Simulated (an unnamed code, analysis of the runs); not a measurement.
# Scatterers in a linear Sb chain, part 4 of 6

Wanted: T(E), conductance and thermopower of the chain with each of a few defects.

unnamed code; DFT PBE, plane waves, PAW; relaxation of a chain's period (the session's first sound run).

So far, conductance of the junction (G₀): step 5 (the open system, 14 atoms, spin collinear, defect OH placed …) 5.8e-5. Also channels at the energy nearest the Fermi level, one spin: step 3 (bands of the perfect wire) 3.

## Step 7: Relaxation of the scattering region, 12 atoms, spin collinear, defect one Sb replaced by Mn

This step: DFT PBE, plane waves, PAW; relaxation of a junction in a chain, ends held (unnamed code).

System of this step: linear Sb chain, one Sb replaced by Mn. The cell holds 12 atoms: 11 Sb and 1 Mn. Cell: a = 7.500 Å, b = 7.500 Å, c = 32.831 Å, α = 90.0°, β = 90.0°, γ = 90.0°. Regions: held atoms, 7 atoms (7 Sb); free atoms, 5 atoms (4 Sb and 1 Mn). Vacuum lies along a and b. The structure's axis is c.

5 atoms at the defect are free to relax, while 7 stay where the perfect chain has them, so that the ends still repeat as a lead.

File input.yaml:

```yaml
crystal:
  lattice:
    - [7.5, 0.0, 0.0]
    - [0.0, 7.5, 0.0]
    - [0.0, 0.0, 32.8310313635]
  atoms:
    - { symbol: Sb, position: [0.5, 0.5, 0.0] }
    - { symbol: Sb, position: [0.5, 0.5, 0.083333333] }
    - { symbol: Sb, position: [0.5, 0.5, 0.166666667] }
    - { symbol: Sb, position: [0.5, 0.5, 0.25] }
    - { symbol: Sb, position: [0.5, 0.5, 0.333333333] }
    - { symbol: Sb, position: [0.5, 0.5, 0.416666667] }
    - { symbol: Mn, position: [0.5, 0.5, 0.5], spin: 4.0 }
    - { symbol: Sb, position: [0.5, 0.5, 0.583333333] }
    - { symbol: Sb, position: [0.5, 0.5, 0.666666667] }
    - { symbol: Sb, position: [0.5, 0.5, 0.75] }
    - { symbol: Sb, position: [0.5, 0.5, 0.833333333] }
    - { symbol: Sb, position: [0.5, 0.5, 0.916666667] }
magnetization:
  spin_polarized: true
kpoints:
  mp_grid: { grid: [1, 1, 2] }
scf:
  occupations: { method: fermi_dirac, width: 0.05 }
hamiltonian:
  xc: pbe
relax:
  constraints: [{ sites: [0, 1, 2, 3, 9, 10, 11] }]
  f_tol: 0.03
  max_steps: 40
```

Started as:

```bash
$ dft run input.yaml --threads 4 --pin off --max-ram 8192MiB --backend cpu --events-out ev --progress --plain --runs-dir out
```

Numbers of over 12 decimals in the logs are rounded to 6 here.

The log of the run:

```text
[...]
Crystal: 12 atoms, lattice volume = 1846.746 Å³
Basis set: ecut = 420 eV, 36157 PW (Γ), exchange–correlation on 108×108×450 points (8 copies of the dense FFT grid, shifted against one another)
Bands: 111, of which v1, the nominal top of the filled ones, is band 90 counted from 1 (89 counted from 0)
Symmetry: 16 space group operations
[...]
k-points: 2
[...]
Starting moments: Σ|m| = 4 μB on 1 of 12 sites
[...]
SCF iter   9: F=-75212.907042 eV  HF=-75212.907046 eV  |F-HF|=4.34e-6  |Δ(HF+E_count)|=   2.29e-5  Δρ=1.19e-5 (↑1.19e-5 ↓1.03e-5)  dr2=8.26e-6  dr2_m=1.06e-6  M=3.190 μB ∫|m|=7.656 μB  ethr=1.25e-8  ⟨swp⟩=3.2  Hψ=1746  notcnv=0
SCF 1 converged in 9 iterations: F = -75212.907042 eV  dr2 = 8.26e-6
[...]
relax step   1: F+E_penalty+E_count = -75212.90704163 eV  Δ(F+E_penalty+E_count) = +0.000e0 eV  max|allowed force component| = 6.270e-1 eV/Å  Δτ_max = 0.0000 Å  (9 SCF iters, dr2 threshold 2.25e-5 eV, accepted)
[...]
SCF iter  11: F=-75213.026783 eV  HF=-75213.026785 eV  |F-HF|=2.02e-6  |Δ(HF+E_count)|=   9.70e-7  Δρ=8.22e-6 (↑7.22e-6 ↓8.22e-6)  dr2=4.57e-6  dr2_m=7.83e-7  M=3.270 μB ∫|m|=7.221 μB  ethr=8.91e-9  ⟨swp⟩=3.0  Hψ=1300  notcnv=0
SCF 2 converged in 11 iterations: F = -75213.026783 eV  dr2 = 4.57e-6
relax step   2: F+E_penalty+E_count = -75213.02678251 eV  Δ(F+E_penalty+E_count) = -1.197e-1 eV  max|allowed force component| = 1.746e-1 eV/Å  Δτ_max = 0.1326 Å  (11 SCF iters, dr2 threshold 2.46e-5 eV, accepted)
SCF iter   1: F=—  HF=-75213.035630 eV  |F-HF|=—  |Δ(HF+E_count)|=         —  Δρ=2.86e-4 (↑2.86e-4 ↓2.74e-4)  dr2=1.80e-2  dr2_m=5.04e-4  M=3.292 μB ∫|m|=7.133 μB  β_m=0.65  ethr=4.15e-5  ⟨swp⟩=4.0  Hψ=1077  notcnv=0  defer=30
[...]
SCF iter  11: F=-75213.036294 eV  HF=-75213.036295 eV  |F-HF|=8.32e-7  |Δ(HF+E_count)|=   2.70e-7  Δρ=4.69e-6 (↑2.18e-6 ↓4.69e-6)  dr2=1.04e-6  dr2_m=5.33e-8  M=3.308 μB ∫|m|=7.053 μB  ethr=5.33e-10  ⟨swp⟩=2.5  Hψ=1314  notcnv=0
SCF 3 converged in 11 iterations: F = -75213.036294 eV  dr2 = 1.04e-6
relax step   3: F+E_penalty+E_count = -75213.03629434 eV  Δ(F+E_penalty+E_count) = -9.512e-3 eV  max|allowed force component| = 3.749e-2 eV/Å  Δτ_max = 0.0438 Å  (11 SCF iters, dr2 threshold 1.91e-6 eV, accepted)
SCF iter   1: F=—  HF=-75213.037333 eV  |F-HF|=—  |Δ(HF+E_count)|=         —  Δρ=1.12e-4 (↑1.12e-4 ↓1.02e-4)  dr2=1.68e-3  dr2_m=8.89e-5  M=3.317 μB ∫|m|=7.020 μB  β_m=0.65  ethr=1.24e-5  ⟨swp⟩=2.5  Hψ=741  notcnv=0  defer=30
[...]
SCF iter  11: F=-75213.036985 eV  HF=-75213.036985 eV  |F-HF|=3.33e-8  |Δ(HF+E_count)|=   1.65e-8  Δρ=6.43e-7 (↑4.19e-7 ↓6.43e-7)  dr2=4.24e-8  dr2_m=2.58e-9  M=3.322 μB ∫|m|=6.996 μB  ethr=1.54e-11  ⟨swp⟩=2.0  Hψ=1345  notcnv=0
SCF 4 converged in 11 iterations: F = -75213.036985 eV  dr2 = 4.24e-8
relax step   4: F+E_penalty+E_count = -75213.03698458 eV  Δ(F+E_penalty+E_count) = -6.902e-4 eV  max|allowed force component| = 1.599e-3 eV/Å  Δτ_max = 0.0147 Å  (11 SCF iters, accepted)
SCF converged after 11 iterations
Magnetization: 3.3222 μB (91.6611 up, 88.3389 down)
Absolute magnetization: 7.0196 μB (∫|ρ↑−ρ↓|, with the PAW one-centre terms)
[...]
Per-site moments (μB) at R_I (Å): [(-0.136048, 1.128567), (0.089199, 1.128567), (-0.093933, 1.128567), (0.013083, 1.128567), (-0.00938497, 1.100594), (-0.126784, 1.077689), (3.945599, 1.077689), (-0.126784, 1.077689), (-0.00938497, 1.100594), (0.013083, 1.128567), (-0.093933, 1.128567), (0.089199, 1.128567)]
Free energy (F): -75213.036985 eV
[...]
Internal energy: -75212.955667 eV  (E = F + TS)
E sigma→0 (E₀):  -75212.996326 eV
Entropy (-TS):   -0.081318 eV (-6.776 meV/atom)
Fermi energy:    -1.932939 eV
[...]
--- Forces (eV/Å), atoms counted from 1 ---
  atom   1  Sb    -0.00000000     0.00000000     0.00000000
  atom   2  Sb     0.00000000     0.00000000    -0.04388914
  atom   3  Sb    -0.00000000     0.00000000     0.45505199
  atom   4  Sb    -0.00000000     0.00000000    -0.07122995
  atom   5  Sb     0.00000000    -0.00000000     0.00159916
  atom   6  Sb    -0.00000000     0.00000000     0.00143523
  atom   7  Mn    -0.00000000    -0.00000000     0.00000000
  atom   8  Sb     0.00000000     0.00000000    -0.00143523
  atom   9  Sb     0.00000000    -0.00000000    -0.00159916
  atom  10  Sb    -0.00000000     0.00000000     0.07122995
  atom  11  Sb    -0.00000000     0.00000000    -0.45505199
  atom  12  Sb     0.00000000     0.00000000     0.04388914
  max |Σ_I F_I| component: 6.25e-17 eV/Å
--- Relaxed structure (4 steps of the walk, 4 accepted, 0 SCFs on fresh bases) ---
  F+E_penalty+E_count = -75213.03698458 eV   max|allowed force component| = 1.599e-3 eV/Å
  atoms:
    - { symbol: Sb, position: [0.5, 0.5, 0.0] }
    - { symbol: Sb, position: [0.5, 0.5, 0.083333333] }
    - { symbol: Sb, position: [0.5, 0.5, 0.166666667] }
    - { symbol: Sb, position: [0.5, 0.5, 0.25] }
    - { symbol: Sb, position: [0.5, 0.5, 0.339156] }
    - { symbol: Sb, position: [0.5, 0.5, 0.420423] }
    - { symbol: Mn, position: [0.5, 0.5, 0.5] }
    - { symbol: Sb, position: [0.5, 0.5, 0.579577] }
    - { symbol: Sb, position: [0.5, 0.5, 0.660844] }
    - { symbol: Sb, position: [0.5, 0.5, 0.75] }
    - { symbol: Sb, position: [0.5, 0.5, 0.833333] }
    - { symbol: Sb, position: [0.5, 0.5, 0.916666667] }
```

Elapsed: 76 s, on 4 threads of Arm Neoverse V1, shared host; peak memory 3.6 GiB; 4.5 min of CPU time.

Step by step:

| step | energy less that of the first step (eV) | largest force component (eV/Å) |
| --- | --- | --- |
| 1 | 0.0000 | 0.6270 |
| 2 | -0.1197 | 0.1746 |
| 3 | -0.1293 | 0.0375 |
| 4 | -0.1299 | 0.0016 |

The run keeps the 16 symmetry operations that it works with, so distortions that break them were not tested.

The atoms that moved most (Å):

| atom | dx | dy | dz | length |
| --- | --- | --- | --- | --- |
| Sb5 | 0.000 | 0.000 | 0.191 | 0.191 |
| Sb9 | 0.000 | 0.000 | -0.191 | 0.191 |
| Sb8 | 0.000 | 0.000 | -0.123 | 0.123 |
| Sb6 | 0.000 | 0.000 | 0.123 | 0.123 |

Final coordinates:

```cif
data_structure
_symmetry_space_group_name_H-M 'P 1'
_symmetry_Int_Tables_number 1
_cell_length_a 7.5000
_cell_length_b 7.5000
_cell_length_c 32.8310
_cell_angle_alpha 90.000
_cell_angle_beta 90.000
_cell_angle_gamma 90.000
_cell_volume 1846.75
loop_
_atom_site_label
_atom_site_type_symbol
_atom_site_fract_x
_atom_site_fract_y
_atom_site_fract_z
_atom_site_occupancy
Sb1 Sb 0.50000 0.50000 0.00000 1
Sb2 Sb 0.50000 0.50000 0.08333 1
Sb3 Sb 0.50000 0.50000 0.16667 1
Sb4 Sb 0.50000 0.50000 0.25000 1
Sb5 Sb 0.50000 0.50000 0.33916 1
Sb6 Sb 0.50000 0.50000 0.42042 1
Mn7 Mn 0.50000 0.50000 0.50000 1
Sb8 Sb 0.50000 0.50000 0.57958 1
Sb9 Sb 0.50000 0.50000 0.66084 1
Sb10 Sb 0.50000 0.50000 0.75000 1
Sb11 Sb 0.50000 0.50000 0.83333 1
Sb12 Sb 0.50000 0.50000 0.91667 1
```

This step gave:

```yaml
energy_at_zero_smearing: -75212.9963 eV
total_moment: 3.322 μB
absolute_moment: 7.020 μB
```

Site moment by atom:

| atom | site moment (μB) |
| --- | --- |
| Sb1 | -0.14 |
| Sb2 | 0.09 |
| Sb3 | -0.09 |
| Sb4 | 0.01 |
| Sb5 | -0.01 |
| Sb6 | -0.13 |
| Mn7 | 3.95 |
| Sb8 | -0.13 |
| Sb9 | -0.01 |
| Sb10 | 0.01 |
| Sb11 | -0.09 |
| Sb12 | 0.09 |

The largest force component on a free atom ends at 0.002 eV/Å, under the limit of 0.03. Mn ends nearest to Sb at 2.61 Å and Sb at 2.61 Å; its sphere holds +3.95 μB.

## Step 8: Transmission, 12 atoms, spin collinear, defect one Sb replaced by Mn

This step: DFT PBE, plane waves, PAW; transmission of a junction in a chain (unnamed code).

The transmission is computed for this geometry in the same way.

File input.yaml:

```yaml
crystal:
  lattice:
    - [7.5, 0.0, 0.0]
    - [0.0, 7.5, 0.0]
    - [0.0, 0.0, 32.8310313635]
  atoms:
    - { symbol: Sb, position: [0.5, 0.5, 0.0] }
    - { symbol: Sb, position: [0.5, 0.5, 0.083333333] }
    - { symbol: Sb, position: [0.5, 0.5, 0.166666667] }
    - { symbol: Sb, position: [0.5, 0.5, 0.25] }
    - { symbol: Sb, position: [0.5, 0.5, 0.3391556917] }
    - { symbol: Sb, position: [0.5, 0.5, 0.4204234969], spin: -0.13 }
    - { symbol: Mn, position: [0.5, 0.5, 0.5], spin: 3.95 }
    - { symbol: Sb, position: [0.5, 0.5, 0.5795765031], spin: -0.13 }
    - { symbol: Sb, position: [0.5, 0.5, 0.6608443083] }
    - { symbol: Sb, position: [0.5, 0.5, 0.75] }
    - { symbol: Sb, position: [0.5, 0.5, 0.833333333] }
    - { symbol: Sb, position: [0.5, 0.5, 0.916666667] }
magnetization:
  spin_polarized: true
kpoints:
  mp_grid: { grid: [1, 1, 4] }
scf:
  occupations: { method: fermi_dirac, width: 0.05 }
hamiltonian:
  xc: pbe
output:
  transmission:
    e_range: [-2, 2]
    de: 0.035
    kmesh: [1, 1]
    reduced_basis: true
    leads: [[11, 0]]
  dos: { projected: true, e_range: [-4, 3] }
  write_potential: true
  write_density: true
  volumetric_format: npy
```

The log of the run:

```text
[...]
Crystal: 12 atoms, lattice volume = 1846.746 Å³
Basis set: ecut = 420 eV, 36157 PW (Γ)
Bands: 111, of which v1, the nominal top of the filled ones, is band 90 counted from 1 (89 counted from 0)
Symmetry: 16 space group operations
[...]
k-points: 3 of 4
[...]
Starting moments: Σ|m| = 4.21 μB on 3 of 12 sites
[...]
SCF iter  14: F=-75213.018730 eV  HF=-75213.018730 eV  |F-HF|=6.97e-9  |Δ(HF+E_count)|=   7.29e-9  Δρ=4.52e-7 (↑1.92e-7 ↓4.52e-7)  dr2=8.73e-9  dr2_m=7.20e-10  M=3.550 μB ∫|m|=6.785 μB  ethr=1.95e-11  ⟨swp⟩=10.8  Hψ=2505  notcnv=0
SCF 1 converged in 14 iterations: F = -75213.018730 eV  dr2 = 8.73e-9
[...]
transmission: 84 of 504 steps passed
transmission: 126 of 504 steps passed
[...]
transmission: 504 of 504 steps passed
[...]
SCF converged after 14 iterations
Magnetization: 3.5498 μB (91.7749 up, 88.2251 down)
Absolute magnetization: 6.8075 μB (∫|ρ↑−ρ↓|, with the PAW one-centre terms)
[...]
Per-site moments (μB) at R_I (Å): [(-0.115919, 1.128567), (0.085252, 1.128567), (-0.080993, 1.128567), (0.022488, 1.128567), (-0.0036819, 1.100594), (-0.116310, 1.077689), (3.951290, 1.077689), (-0.116310, 1.077689), (-0.0036819, 1.100594), (0.022488, 1.128567), (-0.080993, 1.128567), (0.085252, 1.128567)]
Free energy (F): -75213.018730 eV
[...]
Internal energy: -75212.943469 eV  (E = F + TS)
E sigma→0 (E₀):  -75212.981100 eV
Entropy (-TS):   -0.075261 eV (-6.272 meV/atom)
Fermi energy:    -1.970143 eV
[...]
--- Band table (eV; the first three rows and the last of 6) ---
  k-point 0 ↑: bands = [... 86 lower, -2.9653, -2.7327, -2.7327, -2.2264, -2.2264, -1.8260, -1.8260, -1.8114, ... 17 higher]
  k-point 1 ↑: bands = [... 86 lower, -3.0174, -2.6800, -2.6800, -2.2826, -2.2826, -2.1334, -1.7470, -1.7470, ... 17 higher]
  k-point 2 ↑: bands = [... 86 lower, -3.0823, -2.6274, -2.6274, -2.4160, -2.3395, -2.3395, -1.6319, -1.6319, ... 17 higher]
  k-point 2 ↓: bands = [... 86 lower, -2.2417, -2.1561, -2.1561, -1.5005, -1.5005, -1.3673, -1.3673, -1.1532, ... 17 higher]
--- Transmission ---
  basis      : 497 plane waves across, 42 finite elements along
  points     : 1, standing for a mesh of 1 x 1
[...]
filled         : 2.3 meV over the level at which it is neutral
    channels       : 3.000000e0 up, 3.000000e0 down
[...]
junction   : crystal 0 to crystal 0, 0.67 to 30.77 Å
    transmission   : 7.686137e-1 up, 1.420956e0 down
[...]
conductance    : 1.5108e14 S/m² at 300 K (1.5108e14 on every other energy)
[...]
resistance     : 3.8935e-3 Ω µm² beyond half of each lead's own
```

The job ended after 1.9 min (4 threads; peak memory 4.2 GiB; 6.7 min of CPU time).

Numbers from this step:

- energy at zero smearing: -75212.9811 eV
- total moment: 3.550 μB
- absolute moment: 6.808 μB
- transmission at the energy nearest the Fermi level, spin up: 0.7686
- transmission at the energy nearest the Fermi level, spin down: 1.421
- step of the lead's Hamiltonian: 196.6 meV
- conductance of the junction: 1.097 G₀

Transmission against energy, zero at the Fermi level:

| energy (eV) | spin up | spin down |
| --- | --- | --- |
| -2.000 | 0.382 | 0.371 |
| -1.895 | 0.410 | 0.349 |
| -1.790 | 0.420 | 0.328 |
| -1.685 | 0.422 | 0.308 |
| -1.615 | 0.421 | 0.298 |
| -1.510 | 0.448 | 0.626 |
| -1.405 | 0.549 | 1.13 |
| -1.300 | 1.54 | 0.755 |
| -1.230 | 2.09 | 0.637 |
| -1.195 | 2.03 | 0.567 |
| -1.090 | 1.33 | 0.386 |
| -0.985 | 0.930 | 0.304 |
| -0.915 | 0.839 | 0.282 |
| -0.810 | 0.807 | 0.270 |
| -0.705 | 0.812 | 0.278 |
| -0.600 | 0.798 | 0.316 |
| -0.495 | 0.756 | 0.427 |
| -0.390 | 0.710 | 0.718 |
| -0.285 | 0.684 | 1.21 |
| -0.215 | 0.683 | 1.46 |
| -0.110 | 0.706 | 1.55 |
| -0.005 | 0.769 | 1.42 |
| 0.100 | 0.891 | 1.30 |
| 0.205 | 1.11 | 1.28 |
| 0.310 | 1.49 | 1.38 |
| 0.415 | 1.99 | 1.57 |
| 0.485 | 2.27 | 1.72 |
| 0.590 | 2.51 | 1.88 |
| 0.695 | 2.58 | 1.91 |
| 0.730 | 2.58 | 1.89 |
| 0.800 | 2.56 | 1.80 |
| 0.905 | 2.45 | 1.58 |
| 1.010 | 2.29 | 1.38 |
| 1.115 | 2.13 | 1.28 |
| 1.185 | 2.03 | 1.28 |
| 1.290 | 1.89 | 1.42 |
| 1.395 | 1.72 | 1.81 |
| 1.500 | 1.52 | 2.41 |
| 1.535 | 1.44 | 2.52 |
| 1.605 | 1.31 | 2.38 |
| 1.710 | 1.15 | 1.90 |
| 1.815 | 1.06 | 2.09 |
| 1.850 | 1.05 | 2.58 |
| 1.885 | 1.03 | 0.664 |

The open channels of the lead by energy, zero at the Fermi level:

| energy (eV) | spin up | spin down |
| --- | --- | --- |
| -2.00 | 1 | 1 |
| -1.90 | 1 | 1 |
| -1.79 | 1 | 1 |
| -1.69 | 1 | 3 |
| -1.58 | 1 | 3 |
| -1.48 | 3 | 3 |
| -1.37 | 3 | 3 |
| -1.23 | 3 | 3 |
| -1.12 | 3 | 3 |
| -1.02 | 3 | 3 |
| -0.92 | 3 | 3 |
| -0.81 | 3 | 3 |
| -0.70 | 3 | 3 |
| -0.60 | 3 | 3 |
| -0.49 | 3 | 3 |
| -0.39 | 3 | 3 |
| -0.28 | 3 | 3 |
| -0.18 | 3 | 3 |
| -0.07 | 3 | 3 |
| -0.01 | 3 | 3 |
| 0.07 | 3 | 3 |
| 0.17 | 3 | 3 |
| 0.28 | 3 | 3 |
| 0.38 | 3 | 3 |
| 0.48 | 3 | 3 |
| 0.59 | 3 | 3 |
| 0.69 | 3 | 3 |
| 0.80 | 3 | 3 |
| 0.91 | 3 | 3 |
| 1.01 | 3 | 3 |
| 1.11 | 3 | 3 |
| 1.22 | 3 | 3 |
| 1.36 | 3 | 3 |
| 1.47 | 3 | 3 |
| 1.57 | 3 | 3 |
| 1.68 | 3 | 3 |
| 1.78 | 3 | 3 |
| 1.89 | 3 | 1 |
| 1.99 | 3 | 1 |

Projected DOS an atom over height of the atomic layer and energy from the Fermi level. Layers: Sb Sb Sb Sb Sb Sb Mn Sb Sb Sb Sb Sb (hydrogen named only where alone); broadened by a Gaussian of 0.15 eV, since few k-points sample the long cell.

Ten even steps from '_' (0.10 states/eV) to '@' (8.74 states/eV), each cell a mean:
```
____....____..____....__
______....__**__....____
________..__**__..______
________..__::__..______
________..______..______
..________..__..________
__..__..__..__..__..__..
__..__::__..__..__::__..
..____..__________..____
..__....__..__..__....__
....::..::::__::::..::..
::::::::----__----::::::
::::::......__......::::
________________________
________________________
____________..__________
____________--__________
____________@@__________
____________++__________
________________________
________________________
________________________
```
Columns: height of the atomic layer (Å) from 0 to 30.1 (not evenly spaced); rows upwards: energy from the Fermi level (eV) from -3.98 to 1.47.

Site moment by atom:

| atom | site moment (μB) |
| --- | --- |
| Sb1 | -0.12 |
| Sb2 | 0.09 |
| Sb3 | -0.08 |
| Sb4 | 0.02 |
| Sb5 | 0.00 |
| Sb6 | -0.12 |
| Mn7 | 3.95 |
| Sb8 | -0.12 |
| Sb9 | 0.00 |
| Sb10 | 0.02 |
| Sb11 | -0.08 |
| Sb12 | 0.09 |

The conductance is 1.10 G₀, with 3 spin-up and 3 spin-down channels open in the lead. The lead's Hamiltonian steps by 196.6 meV, which the program calls too much for a lead. The largest term of the program's error estimate is 31 %.

## Step 9: Landauer integrals, 12 atoms

This step: Landauer integrals over the computed T(E), interpolated linearly between its energies (analysis of the runs above).

This step gave:

```yaml
conductance_at_300_k_interpolated_from_t_e: 1.097 G₀
thermopower_at_300_k: 1.068 μV/K
lorenz_number_over_l0: 1.008
spin_polarisation_of_the_transmission: -29.29 %
```

T(E) held rigid; rough near sharp steps of T(E). Conductance at 300 K against shift of the leads' level:

| shift of the leads' level (eV) | conductance at 300 K (G₀) |
| --- | --- |
| -1.6 | 0.382 |
| -1.4 | 0.869 |
| -1.2 | 1.25 |
| -1.0 | 0.658 |
| -0.8 | 0.541 |
| -0.6 | 0.559 |
| -0.4 | 0.710 |
| -0.2 | 1.07 |
| 0.0 | 1.10 |
| 0.2 | 1.20 |
| 0.4 | 1.73 |
| 0.6 | 2.19 |
| 0.8 | 2.17 |
| 1.0 | 1.86 |
| 1.2 | 1.66 |
| 1.4 | 1.79 |
| 1.6 | 1.83 |

T(E) held rigid; rough near sharp steps of T(E). Thermopower at 300 K against shift of the leads' level:

| shift of the leads' level (eV) | thermopower at 300 K (μV/K) |
| --- | --- |
| -1.65 | -3.10 |
| -1.55 | -41.0 |
| -1.45 | -19.4 |
| -1.40 | -9.44 |
| -1.30 | -21.2 |
| -1.20 | 9.51 |
| -1.10 | 27.1 |
| -1.05 | 24.9 |
| -0.95 | 11.7 |
| -0.85 | 2.82 |
| -0.75 | -0.634 |
| -0.65 | -1.80 |
| -0.60 | -2.81 |
| -0.50 | -8.36 |
| -0.40 | -16.6 |
| -0.30 | -16.2 |
| -0.20 | -7.19 |
| -0.15 | -2.96 |
| -0.05 | 1.28 |
| 0.05 | -0.513 |
| 0.15 | -6.27 |
| 0.20 | -9.50 |
| 0.30 | -14.0 |
| 0.40 | -13.4 |
| 0.50 | -8.60 |
| 0.60 | -3.50 |
| 0.65 | -1.42 |
| 0.75 | 2.13 |
| 0.85 | 5.02 |
| 0.95 | 6.31 |
| 1.05 | 5.38 |
| 1.10 | 4.25 |
| 1.20 | 1.19 |
| 1.30 | -2.70 |
| 1.40 | -6.16 |
| 1.45 | -5.65 |
| 1.55 | 3.64 |
| 1.65 | 11.1 |

The two levels move by half the bias each and T(E) is held rigid. Table of current from the zero-bias T(E) by bias:

| bias (V) | current from the zero-bias T(E) (μA) |
| --- | --- |
| 0.000 | 0 |
| 0.100 | 8.51 |
| 0.200 | 17.1 |
| 0.300 | 25.7 |
| 0.400 | 34.5 |
| 0.500 | 43.3 |
| 0.600 | 52.3 |
| 0.700 | 61.4 |
| 0.800 | 70.7 |
| 0.900 | 80.3 |
| 1.000 | 90.2 |
| 1.100 | 101 |
| 1.200 | 111 |
| 1.300 | 122 |
| 1.400 | 133 |
| 1.500 | 143 |
| 1.600 | 154 |
| 1.700 | 164 |
| 1.800 | 174 |
| 1.900 | 184 |
| 2.000 | 194 |

The thermopower is 1.07 μV/K. The Lorenz ratio is 1.01, where the Wiedemann-Franz law gives 1. Moving the level by up to 0.1 eV either way gives -3.1 to 1.3 μV/K.

(Part 4 of 6 ends here.)

[Logs are printed without paths, hosts, clocks, repeated set-up lines and the standing remarks that a program may print on its own settings, such as how far it seeks lower states.]

[Hosts, paths, dates, database ids (printed as entryN), source tags and the programs' standing remarks are cut or masked in the printed files.]
